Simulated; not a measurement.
# λ, α²F and ρ(T) of Al (Fm-3m), part 2 of 3

Wanted: the electron–phonon coupling λ, α²F(ω) and the phonon-limited resistivity of Al (Fm-3m), on meshes from cheap to dear.

DFT PBE, scalar-relativistic, plane waves, PAW; PAW set soft_1.

So far. Step 2 (Relaxing cell and atoms): The largest force is now zero by symmetry and the largest stress component 0.0019 GPa, small enough for phonons. The relaxed cell has a = 4.044 Å (conventional setting).

## 3. Electron–phonon run: q 3×3×3, k 9×9×9, scattering 16×16×16

Phonons, couplings and the Boltzmann equation in one run.

Input file input.yaml:

```yaml
crystal:
  lattice:
    - [0.0, 2.0218963039, 2.0218963039]
    - [2.0218963039, 0.0, 2.0218963039]
    - [2.0218963039, 2.0218963039, 0.0]
  atoms:
    - { symbol: Al, position: [0.0, 0.0, 0.0] }
kpoints:
  mp_grid: { grid: [9, 9, 9] }
hamiltonian:
  xc: pbe
  pseudopotentials: { kind: paw, paw: { folder: soft_1 } }
scf:
  occupations: { method: methfessel_paxton, width: 0.2 }
output:
  eigenvalues: true
phonons:
  method: dfpt
  qmesh: [3, 3, 3]
  temperatures: { t_max: 1000, t_step: 50 }
  qpath:
    path:
      - [[0.0, 0.0, 0.0], [0.5, 0.0, 0.5], [0.625, 0.25, 0.625]]
      - [[0.375, 0.375, 0.75], [0.0, 0.0, 0.0], [0.5, 0.5, 0.5], [0.5, 0.25, 0.75], [0.5, 0.0, 0.5]]
    npoints: 6
  electrical_resistivity:
    mesh: [16, 16, 16]
    temperatures: [20.0, 50.0, 80.0, 100.0, 150.0, 200.0, 273.0, 300.0, 400.0, 500.0, 600.0, 800.0]
  superconductivity: { mesh: [16, 16, 16] }
```

Started as:

```
dft run input.yaml --threads 16 --pin off --max-ram 92160MiB --backend cuda --events-out ev --progress --plain --runs-dir out --max-vram 78GiB
```

Numbers of over 12 decimals in the logs are rounded to 6 here.

Log:

```text
[...]
Crystal: 1 atoms, lattice volume = 16.531 Å³
Basis set: ecut = 420 eV, 331 PW (Γ), exchange–correlation on 40×40×40 points (8 copies of the dense FFT grid, shifted against one another)
Bands: 6, of which v1, the nominal top of the filled ones, is band 2 counted from 1 (1 counted from 0)
Symmetry: 48 space group operations
k-points: 35 of 729
[...]
SCF iter   1: F=—  HF=-537.506639 eV  |F-HF|=—  |Δ(HF+E_count)|=         —  Δρ=2.26e-2  dr2=8.92e-2  ethr=3.10e-3  ⟨swp⟩=3.6  Hψ=1748  notcnv=0
[...]
SCF iter   2: F=—  HF=-537.484589 eV  |F-HF|=—  |Δ(HF+E_count)|=   2.21e-2  S|Δr|=    0.00e0  Δρ=1.10e-2  dr2=2.09e-2  ethr=2.97e-3  ⟨swp⟩=1.3  Hψ=501  notcnv=0
[...]
SCF iter   6: F=-537.473603 eV  HF=-537.473603 eV  |F-HF|=3.41e-13  |Δ(HF+E_count)|=  1.13e-10  S|Δr|=    0.00e0  Δρ=8.54e-8  dr2=4.83e-13  ethr=1.00e-12  ⟨swp⟩=5.7  Hψ=1311  notcnv=0
SCF 1 converged in 6 iterations: F = -537.473603 eV  dr2 = 4.83e-13
[...]
NSCF: frozen V_eff on 35 k-points, pencils in batches of 32, up to order 24
[...]
NSCF: frozen V_eff on 35 k-points
[...]
DFPT response loops at q = (0, 0, 0) (fractional): preconditioner auto → Kerker (q_TF=auto, 2.053 Å⁻¹) (partly filled bands, converged f_vac=0.000); β = 1.00, the filter's whole step (`scf.mixing.beta` (0.50) is not read by the response loops under this deck's `scf.mixing.preconditioner`; to damp them name `kerker` or `kerker_dos`, under which they read `scf.mixing.beta`, and type it under 1.00, their step now; both keys bind the ground state too); Anderson in place of MSR1; while a model of the screening serves, it and β = 1 on shorter waves in the place of filter and β
[...]
SCF iter   1: F=—  HF=-537.506639 eV  |F-HF|=—  |Δ(HF+E_count)|=         —  Δρ=2.26e-2  dr2=8.92e-2  ethr=3.10e-3  ⟨swp⟩=3.6  Hψ=1748  notcnv=0
[...]
SCF iter   6: F=-537.473603 eV  HF=-537.473603 eV  |F-HF|=4.55e-13  |Δ(HF+E_count)|=  1.15e-10  S|Δr|=    0.00e0  Δρ=8.57e-8  dr2=4.78e-13  ethr=1.00e-12  ⟨swp⟩=2.1  Hψ=370  notcnv=0
SCF 2 converged in 6 iterations: F = -537.473603 eV  dr2 = 4.78e-13
[...]
SCF converged after 6 iterations
[...]
mean free path at 50 K (of a tensor a third of its trace): 1707 nm by what each carries, 1141 by the Fermi surface alone
  Hall coefficient in a weak field at 50 K (a third of the trace): -3.411e-11 m³/C (as a tensor it moves by 23.6 % between the two finest meshes); by each state's relaxation time: -4.186e-11 m³/C; by a constant relaxation time: -1.895e-11 m³/C
[...]
the resistivity times a path that all electrons share, by the Fermi surface of the deck's mesh alone (a third of the trace): 5.240e-16 Ω·m²
  not converged in the mesh (the resistivity at 20 K by 30.67 %; the resistivity at 150 K by 2.26 %; the resistivity at 200 K by 2.48 %; the resistivity at 273 K by 2.49 %; the resistivity at 300 K by 2.46 %; the resistivity at 400 K by 2.31 %; the resistivity at 500 K by 2.22 %; the resistivity at 600 K by 2.31 %; the resistivity at 800 K by 2.82 %): between neighbouring meshes, the two finest first, λ moves by 0.10 [...]
  vibrations of 27 cells: unjudged by the run; compare a larger repeat
  the changes of the potential over all sites missed a rigid shift's by 0.00 % (the site terms' by 0.00 %)
  at the force constants' own smearing the fine mesh and the k-points of their solves give squared frequencies that differ by 14.9 % of the larger at the most, at (0, 0, 0.3333)
--- Superconductivity: potentials and phonons of a 3×3×3 supercell ---
           mesh         λ    ħω_log (meV)  μ* declared at (meV)
       16×16×16    0.4123          24.356               27.632
          8×8×8    0.4119          25.043               27.905
          4×4×4    0.4646          27.255               29.117
  λ by the species' shares of the modes' patterns: Al 0.4123
  with the Fermi level up to 39.4 meV (the hardest mode) off, states and modes as they are: density of states 0.1906 to 0.1911 /eV of one spin and cell, λ 0.4115 to 0.4133
  transition temperature on the deck's mesh (K), isotropic and anisotropic, restricted to the Fermi surface (FSR) and over the full bandwidth (FBW), and the last with the density of states resolved in a narrower window:
        μ*   McMillan   Allen–Dynes      iso. FSR      iso. FBW    aniso. FSR    aniso. FBW  narrow window
      0.08      2.121         2.158         1.975         1.975         2.077         2.078          2.078
      0.10      1.404         1.426         1.265         1.265         1.351         1.352          1.352
      0.12      0.859         0.871         0.749         0.749         0.819         0.819          0.819
      0.13      0.647         0.656         0.557         0.557         0.617         0.617          0.617
      0.14      0.473         0.479         0.402         0.402         0.453         0.454          0.454
      0.16      0.226         0.229         0.189         0.189         0.224         0.224          0.224
      0.20      0.026         0.026    none_found    none_found    none_found    none_found     none_found
  none_found: no transition down to 0.1 K
  isotope coefficients −∂ln Tc/∂ln M under μ* = 0.13, the force constants as they are, of the isotropic transitions restricted to the Fermi surface and over the full bandwidth: Al 0.237 and 0.237
  gaps at the Fermi level over the full bandwidth under μ* = 0.1, 0.338 K: 0.148 to 0.259 meV
[...]
not converged in the mesh (the transition temperature): between neighbouring meshes, the two finest first, λ moves by 0.10 % and 12.79 % and the anisotropic transition temperature over the full bandwidth at μ* = 0.13 by 8.90 % and 151.63 %; converged means that the two finest part by at most 2.00 % and 5.00 %
  vibrations of 27 cells: unjudged by the run; compare a larger repeat
[...]
```

The job ended after 12 s (1 × NVIDIA GB200 with 16 threads of Arm Neoverse V2, shared host; peak memory 2.1 GiB).

The column dr2 measures how far the density is from self-consistency, as an energy; F and HF (Harris–Foulkes) agree once it is small.

Numbers from this step:

* zero-point energy: 0.03755 eV/cell
* share of imaginary modes in the plain interpolation between solved wavevectors: 0
* highest frequency, solved or plainly interpolated: 317.5 cm⁻¹
* Debye temperature (second moment): 392 K
* resistivity at 300 K: 2.398 μΩ cm
* coupling constant λ: 0.4123
* density of states at the Fermi level: 0.1908 states/eV a spin and cell
* log mean phonon energy ħω_log: 24.36 meV
* transport coupling constant λ_tr: 0.3346, 0.3346, 0.3346 (xx, yy, zz)
* Drude plasma energy: 12.36, 12.36, 12.36 eV (xx, yy, zz)
* resistivity times mean free path: 5.24, 5.24, 5.24 × 10⁻¹⁶ Ω m² (xx, yy, zz)
* second-moment phonon energy ħω₂: 27.63 meV
* coupling λ by branch: 0.0924, 0.121, 0.199 (branches by rank of frequency)

The Eliashberg function α²F by phonon energy; read off at these points:

```csv
phonon energy (meV),α²F,α²F tr
1.0,0,0
2.0,2.0e-4,9.9e-5
3.0,8.7e-4,4.2e-4
4.0,0.00349,0.00179
5.0,0.00554,0.00357
6.0,0.00768,0.00568
7.0,0.0101,0.00805
8.0,0.0136,0.0106
9.0,0.0167,0.0139
10.0,0.0202,0.0177
11.0,0.0237,0.0212
12.0,0.0276,0.0259
13.0,0.0322,0.0311
14.0,0.0378,0.0367
15.0,0.0453,0.0450
16.0,0.0567,0.0585
17.0,0.0767,0.0852
18.0,0.125,0.158
19.0,0.137,0.166
20.0,0.152,0.177
21.0,0.167,0.186
22.0,0.182,0.194
23.0,0.197,0.197
23.9,0.230,0.221
24.0,0.229,0.218
25.0,0.177,0.145
26.0,0.149,0.114
27.0,0.161,0.117
28.0,0.182,0.128
29.0,0.195,0.133
30.0,0.213,0.142
31.0,0.223,0.144
31.6,0.232,0.146
32.0,0.201,0.122
33.0,0.176,0.101
34.0,0.314,0.190
35.0,0.619,0.375
35.6,0.686,0.417
36.0,0.660,0.400
37.0,0.360,0.213
38.0,0.212,0.128
39.0,0.0308,0.0194
```

By its own test the run is not converged in the mesh. λ = 0.412 and 2.40 μΩ cm at 300 K.

## 4. Resistivity: q 4×4×4, k 12×12×12, scattering 20×20×20

The next rung changes the q mesh, which sets the reach of the force constants and couplings; the k mesh of the density and its response; the scattering mesh, which samples the Fermi surface.

input.yaml, the sections that differ from step 3:

```yaml
kpoints:
  mp_grid: { grid: [12, 12, 12] }
phonons:
  method: dfpt
  qmesh: [4, 4, 4]
  temperatures: { t_max: 1000, t_step: 50 }
  qpath:
    path:
      - [[0.0, 0.0, 0.0], [0.5, 0.0, 0.5], [0.625, 0.25, 0.625]]
      - [[0.375, 0.375, 0.75], [0.0, 0.0, 0.0], [0.5, 0.5, 0.5], [0.5, 0.25, 0.75], [0.5, 0.0, 0.5]]
    npoints: 6
  electrical_resistivity:
    mesh: [20, 20, 20]
    temperatures: [20.0, 50.0, 80.0, 100.0, 150.0, 200.0, 273.0, 300.0, 400.0, 500.0, 600.0, 800.0]
  superconductivity: { mesh: [20, 20, 20] }
# crystal, hamiltonian, scf, output: as in step 3
```

Log:

```text
[...]
Crystal: 1 atoms, lattice volume = 16.531 Å³
Basis set: ecut = 420 eV, 331 PW (Γ), exchange–correlation on 40×40×40 points (8 copies of the dense FFT grid, shifted against one another)
Bands: 6, of which v1, the nominal top of the filled ones, is band 2 counted from 1 (1 counted from 0)
Symmetry: 48 space group operations
k-points: 72 of 1728
[...]
0.20      0.060         0.060    none_found    none_found    none_found    none_found     none_found
  none_found: no transition down to 0.1 K
[...]
not converged in the mesh (λ, the transition temperature): between neighbouring meshes, the two finest first, λ moves by 5.47 % and 5.48 % and the anisotropic transition temperature over the full bandwidth at μ* = 0.13 by 45.17 % and 47.95 %; converged means that the two finest part by at most 2.00 % and 5.00 %
  vibrations of 64 cells: unjudged by the run; compare a larger repeat
[...]
[key lines of the parts left out:]
SCF converged after 6 iterations
```

Run time: 19 s. Hardware: 1 × NVIDIA GB200 with 16 threads; peak memory 2.3 GiB.

Numbers from this step:

```yaml
zero_point_energy: 0.03831 eV/cell
highest_frequency_solved_or_plainly_interpolated: 341.7 cm⁻¹
debye_temperature_second_moment: 399 K
resistivity_at_300_k: 2.468 μΩ cm
coupling_constant_lambda: 0.4337
density_of_states_at_the_fermi_level: 0.1979 states/eV a spin and cell
log_mean_phonon_energy_omega_log: 24.52 meV
transport_coupling_constant_lambda_tr: 0.3509, 0.3509, 0.3509 (xx, yy, zz)
drude_plasma_energy: 12.48, 12.48, 12.48 eV (xx, yy, zz)
resistivity_times_mean_free_path: 5.089, 5.089, 5.089 × 10⁻¹⁶ Ω m² (xx, yy, zz)
second_moment_phonon_energy_omega: 27.77 meV
coupling_lambda_by_branch: 0.0955, 0.125, 0.213 (branches by rank of frequency)
```

Eliashberg function α²F against phonon energy; read off at these points:

```csv
phonon energy (meV),α²F,α²F tr
1.0,0,0
2.0,2.0e-4,1.0e-4
3.0,0.00153,6.1e-4
4.0,0.00337,0.00192
5.0,0.00508,0.00350
6.0,0.00747,0.00554
7.0,0.0107,0.00789
8.0,0.0139,0.0107
9.0,0.0170,0.0137
10.0,0.0203,0.0173
11.0,0.0238,0.0208
12.0,0.0282,0.0254
13.0,0.0327,0.0304
14.0,0.0382,0.0363
15.0,0.0460,0.0450
16.0,0.0561,0.0563
17.0,0.0868,0.0997
18.0,0.127,0.161
19.0,0.142,0.174
20.0,0.159,0.187
21.0,0.174,0.196
22.0,0.189,0.202
23.0,0.208,0.210
23.8,0.248,0.243
24.0,0.232,0.220
25.0,0.183,0.151
26.0,0.163,0.123
27.0,0.171,0.123
28.0,0.186,0.129
29.0,0.207,0.140
30.0,0.221,0.146
31.0,0.235,0.152
31.4,0.240,0.153
32.0,0.218,0.135
33.0,0.183,0.106
34.0,0.314,0.189
35.0,0.653,0.395
35.7,0.727,0.445
36.0,0.728,0.446
37.0,0.396,0.236
38.0,0.232,0.141
39.0,0.0503,0.0312
```

By its own test the run is not converged in the mesh. λ = 0.434 and 2.47 μΩ cm at 300 K, against 0.412 and 2.40 in the run with q 3×3×3, k 9×9×9, scattering 16×16×16 (+5.2 % and +2.9 %). The run's own test puts 10 % between its two finest meshes on the component of the resistivity at 300 K that moves most, more than that change.

## 5. Electron–phonon run: q 6×6×6, k 18×18×18, scattering 24×24×24

The next rung changes the q mesh, which sets the reach of the force constants and couplings; the k mesh of the density and its response; the scattering mesh, which samples the Fermi surface.

input.yaml, the sections that differ from step 4:

```yaml
kpoints:
  mp_grid: { grid: [18, 18, 18] }
phonons:
  method: dfpt
  qmesh: [6, 6, 6]
  temperatures: { t_max: 1000, t_step: 50 }
  qpath:
    path:
      - [[0.0, 0.0, 0.0], [0.5, 0.0, 0.5], [0.625, 0.25, 0.625]]
      - [[0.375, 0.375, 0.75], [0.0, 0.0, 0.0], [0.5, 0.5, 0.5], [0.5, 0.25, 0.75], [0.5, 0.0, 0.5]]
    npoints: 6
  electrical_resistivity:
    mesh: [24, 24, 24]
    temperatures: [20.0, 50.0, 80.0, 100.0, 150.0, 200.0, 273.0, 300.0, 400.0, 500.0, 600.0, 800.0]
  superconductivity: { mesh: [24, 24, 24] }
# crystal, hamiltonian, scf, output: as in step 4
```

Log:

```text
[...]
Crystal: 1 atoms, lattice volume = 16.531 Å³
Basis set: ecut = 420 eV, 331 PW (Γ), exchange–correlation on 40×40×40 points (8 copies of the dense FFT grid, shifted against one another)
Bands: 6, of which v1, the nominal top of the filled ones, is band 2 counted from 1 (1 counted from 0)
Symmetry: 48 space group operations
k-points: 195 of 5832
[...]
0.13      0.994         1.009         0.856         0.857         0.939         0.938          0.938
      0.14      0.762         0.773         0.647         0.647         0.719         0.719          0.719
      0.16      0.411         0.416         0.341         0.341         0.393         0.394          0.394
      0.20      0.072         0.073    none_found    none_found    none_found    none_found     none_found
  none_found: no transition down to 0.1 K
[...]
vibrations of 216 cells: unjudged by the run; compare a larger repeat
[...]
[key lines of the parts left out:]
SCF converged after 6 iterations
```

The job ended after 45 s (1 × NVIDIA GB200 with 16 threads; peak memory 3.6 GiB; 5.7 min of CPU time).

This step gave:

```yaml
zero_point_energy: 0.03795 eV/cell
highest_frequency_solved_or_plainly_interpolated: 316 cm⁻¹
debye_temperature_second_moment: 396 K
resistivity_at_300_k: 2.507 μΩ cm
coupling_constant_lambda: 0.4395
density_of_states_at_the_fermi_level: 0.2033 states/eV a spin and cell
log_mean_phonon_energy_omega_log: 24.22 meV
transport_coupling_constant_lambda_tr: 0.3595, 0.3595, 0.3595 (xx, yy, zz)
drude_plasma_energy: 12.54, 12.54, 12.54 eV (xx, yy, zz)
resistivity_times_mean_free_path: 4.997, 4.997, 4.997 × 10⁻¹⁶ Ω m² (xx, yy, zz)
second_moment_phonon_energy_omega: 27.63 meV
coupling_lambda_by_branch: 0.0978, 0.131, 0.211 (branches by rank of frequency)
```

Phonon-limited, linearised Boltzmann equation on a 24x24x24 mesh. Table of resistivity, along x by temperature:

```csv
temperature (K),"resistivity, along x (μΩ cm)"
20,3.9e-4
50,0.0482
80,0.244
100,0.433
150,0.965
200,1.50
273,2.24
300,2.51
400,3.48
500,4.42
600,5.36
800,7.21
```

By its own test the run is not converged in the mesh. λ = 0.440 and 2.51 μΩ cm at 300 K, against 0.434 and 2.47 in the run with q 4×4×4, k 12×12×12, scattering 20×20×20 (+1.3 % and +1.6 %). The run's own test puts 7 % between its two finest meshes on the component of the resistivity at 300 K that moves most, more than that change. By the run's own test λ moves by 10 % between its two finest scattering meshes.

## 6. Coupling and resistivity: q 6×6×6, k 24×24×24, scattering 32×32×32

The next rung changes the k mesh of the density and its response; the scattering mesh, which samples the Fermi surface.

input.yaml, as its differences from that of step 5:

```diff
@@ -8,3 +8,3 @@
 kpoints:
-  mp_grid: { grid: [18, 18, 18] }
+  mp_grid: { grid: [24, 24, 24] }
 hamiltonian:
@@ -26,4 +26,4 @@
   electrical_resistivity:
-    mesh: [24, 24, 24]
+    mesh: [32, 32, 32]
     temperatures: [20.0, 50.0, 80.0, 100.0, 150.0, 200.0, 273.0, 300.0, 400.0, 500.0, 600.0, 800.0]
-  superconductivity: { mesh: [24, 24, 24] }
+  superconductivity: { mesh: [32, 32, 32] }
```

Log:

```text
[...]
Crystal: 1 atoms, lattice volume = 16.531 Å³
Basis set: ecut = 420 eV, 331 PW (Γ), exchange–correlation on 40×40×40 points (8 copies of the dense FFT grid, shifted against one another)
Bands: 6, of which v1, the nominal top of the filled ones, is band 2 counted from 1 (1 counted from 0)
Symmetry: 48 space group operations
k-points: 413 of 13824
[...]
0.13      0.883         0.896         0.757         0.757         0.835         0.836          0.836
      0.14      0.668         0.678         0.565         0.565         0.633         0.634          0.634
      0.16      0.349         0.354         0.289         0.289         0.338         0.338          0.338
      0.20      0.055         0.056    none_found    none_found    none_found    none_found     none_found
  none_found: no transition down to 0.1 K
[...]
vibrations of 216 cells: unjudged by the run; compare a larger repeat
[...]
[key lines of the parts left out:]
SCF converged after 6 iterations
```

Wall time 79 s (1 × NVIDIA GB200 with 16 threads); peak memory 3.8 GiB.

This step gave:

```
zero-point energy                                 : 0.03807 eV/cell
highest frequency, solved or plainly interpolated : 316.8 cm⁻¹
Debye temperature (second moment)                 : 397 K
resistivity at 300 K                              : 2.51 μΩ cm
coupling constant λ                               : 0.4318
density of states at the Fermi level              : 0.2017 states/eV a spin and cell
log mean phonon energy ħω_log                     : 24.13 meV
transport coupling constant λ_tr                  : 0.3536, 0.3536, 0.3536 (xx, yy, zz)
Drude plasma energy                               : 12.42, 12.42, 12.42 eV (xx, yy, zz)
resistivity times mean free path                  : 5.076, 5.076, 5.076 × 10⁻¹⁶ Ω m² (xx, yy, zz)
second-moment phonon energy ħω₂                   : 27.64 meV
coupling λ by branch                              : 0.0954, 0.127, 0.209 (branches by rank of frequency)
```

Some points of the scattering mesh along the symmetry lines, up to three branches each (those of largest λ), at most 39 rows; the frequencies are those of the scattering step, which can differ from the solved and plainly interpolated ones; single rows converge slowly. Mode couplings:

```csv
q1,q2,q3,branch,ħω (meV),λ_q,half width (meV)
0.0312,0,0.0312,1,2.19,0.435,0.00133
0.0312,0,0.0312,2,2.19,0.435,0.00133
0.0312,0,0.0312,3,4.08,1.68,0.0177
0.125,0,0.125,1,8.89,0.407,0.0204
0.125,0,0.125,2,8.89,0.407,0.0204
0.125,0,0.125,3,16.21,0.391,0.0651
0.25,0,0.25,1,16.8,0.116,0.0207
0.25,0,0.25,2,16.8,0.116,0.0207
0.25,0,0.25,3,28.36,0.245,0.125
0.3438,0,0.3438,1,20.48,0.15,0.0399
0.3438,0,0.3438,2,20.48,0.15,0.0399
0.3438,0,0.3438,3,34.35,0.192,0.143
0.4375,0,0.4375,1,23.42,0.099,0.0344
0.4375,0,0.4375,2,23.42,0.099,0.0344
0.4375,0,0.4375,3,38.28,0.158,0.147
0.5625,0.125,0.5625,1,23.89,0.0933,0.0338
0.5625,0.125,0.5625,2,26.35,0.126,0.0553
0.5625,0.125,0.5625,3,38.29,0.146,0.136
0.375,0.375,0.75,1,23.12,0.0685,0.0232
0.375,0.375,0.75,2,31.31,0.135,0.0841
0.375,0.375,0.75,3,35.72,0.141,0.114
0.2812,0.2812,0.5625,1,20.33,0.0327,0.00855
0.2812,0.2812,0.5625,2,29.05,0.152,0.081
0.2812,0.2812,0.5625,3,34.81,0.185,0.142
0.1562,0.1562,0.3125,1,13.86,0.0271,0.0033
0.1562,0.1562,0.3125,2,16.53,0.151,0.0262
0.1562,0.1562,0.3125,3,26.12,0.424,0.183
0.0625,0.0625,0.125,1,5.58,0.629,0.0124
0.0625,0.0625,0.125,2,6.23,0.521,0.0128
0.0625,0.0625,0.125,3,11.87,0.598,0.0534
0.0625,0.0625,0.0625,1,3.51,1.1,0.00864
0.0625,0.0625,0.0625,2,3.51,1.1,0.00864
0.0625,0.0625,0.0625,3,7.32,0.63,0.0214
0.1562,0.1562,0.1562,1,8.95,0.191,0.0097
0.1562,0.1562,0.1562,2,8.95,0.191,0.0097
0.1562,0.1562,0.1562,3,18.12,0.278,0.0579
0.2812,0.2812,0.2812,1,14.75,0.0518,0.00714
0.2812,0.2812,0.2812,2,14.75,0.0518,0.00714
0.2812,0.2812,0.2812,3,30.02,0.194,0.111
```

By its own test the run is not converged in the mesh. λ = 0.432 and 2.51 μΩ cm at 300 K, against 0.440 and 2.51 in the run with q 6×6×6, k 18×18×18, scattering 24×24×24 (-1.8 % and +0.1 %).

(Continued in part 3 of 3.)

[Logs are printed without paths, hosts, clocks, repeated set-up lines and the standing remarks that a program may print on its own settings, such as how far it seeks lower states.]

[Hosts, paths, dates, database ids (printed as entryN), source tags and the programs' standing remarks are cut or masked in the printed files.]
